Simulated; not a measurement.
# A GaN well between AlN barriers: predicting the first resolved resonance of electrons

**Method.** Plane waves with PAW datasets, PBE. Leads and well are GaN (zinc blende 001), and the two barriers 8 planes of AlN (zinc blende 001) each, on a net of side 3.217 Å with joins as laid. T(E) is solved on steps of 12.5 meV at the wavevector of the lead's conduction edge. E₁ is the first peak that stands 70 % over the least T within 0.2 eV on each side, counted from the lead's edge (half a step before its first open grid energy); L is the number of planes times their mean spacing in the bulk crystal.

The runs shown:

| planes in the well | L (Å) | E₁ (eV) | height of the peak |
| --- | --- | --- | --- |
| 8 | 9.1 | 0.581 | 0.99 |
| 10 | 11.4 | 0.481 | 0.92 |
| 12 | 13.6 | 0.394 | 0.96 |
| 18 | 20.5 | 0.244 | 0.78 |
| 22 | 25.0 | 0.194 | 0.78 |
| 32 | 36.4 | 0.119 | 0.53 |

Q: A further well has 14 planes, L = 15.9 Å. Take E₁ = A / (L + δ)², the law of a box with a free offset δ in its width, fit A and δ, and predict E₁.

A: Take u = 1/√E₁: 1.312, 1.442, 1.593, 2.024, 2.270 and 2.899 eV^−½. The means are L = 19.3 Å and u = 1.923; Σ(ΔL Δu) = 30.70 and Σ(ΔL)² = 525.3, so the slope is 0.0585 and reaches u = 0 at L = −13.6 Å, so δ = 13.6 Å. At L = 15.9 Å, u = 0.0585 × (15.9 + 13.6) = 1.723, and E₁ = 1/u² = 0.337 eV.

**The withheld run.** The run gave E₁ = 0.331 eV, so the prediction misses by +6 meV, about a grid step or less. With A = π²ħ²/2m = 37.6 eV Å² / m, the slope means m = 37.6 × 0.0585² = 0.13 mₑ along the normal. δ stands for the tails in finite walls, phase shifts and any departure from a parabola together.

**Limits.** Semilocal functionals make gaps too small, often by an eV or more, which enters masses and offsets. Heights are maxima on the energy grid, and narrower levels, such as those of heavy bands, can be missed. No spin-orbit coupling. Series are chosen for lead steps under 40 meV (30 for wells), a barrier that blocks and a steady trend in the rows shown; the data set holds 516 series of this kind, and not all pass.

Wall times in the study that this comes from, which may hold more runs than are used here (PBE, cutoff 420 eV), all on 8 threads of Arm Neoverse V1, shared host:

| run | formula | atoms | k-mesh | wall time |
| --- | --- | --- | --- | --- |
| cell relaxation | GaN | 4 | 8×8×6 | 3.2 s |
| SCF and bands | GaN | 4 | 8×8×6 | 2.1 s |
| cell relaxation | AlN | 4 | 8×8×6 | 2.4 s |
| SCF and bands | AlN | 4 | 8×8×6 | 1.4 s |
| SCF and transmission | Al2Ga3N5 | 40 | 8×8×1 | 51 s |
| SCF, transmission and DOS | Al2Ga3N5 | 40 | 8×8×1 | 57 s |
| SCF and transmission | Al8Ga13N21 | 42 | 8×8×1 | 78 s |
| SCF and transmission | Al4Ga7N11 | 44 | 8×8×1 | 68 s |
| SCF and transmission | Al8Ga15N23 | 46 | 8×8×1 | 1.7 min |
| SCF and transmission | Al8Ga17N25 | 50 | 8×8×1 | 2.2 min |
| SCF and transmission | Al8Ga19N27 | 54 | 8×8×1 | 3.1 min |
| SCF and transmission | AlGa3N4 | 64 | 8×8×1 | 3.4 min |
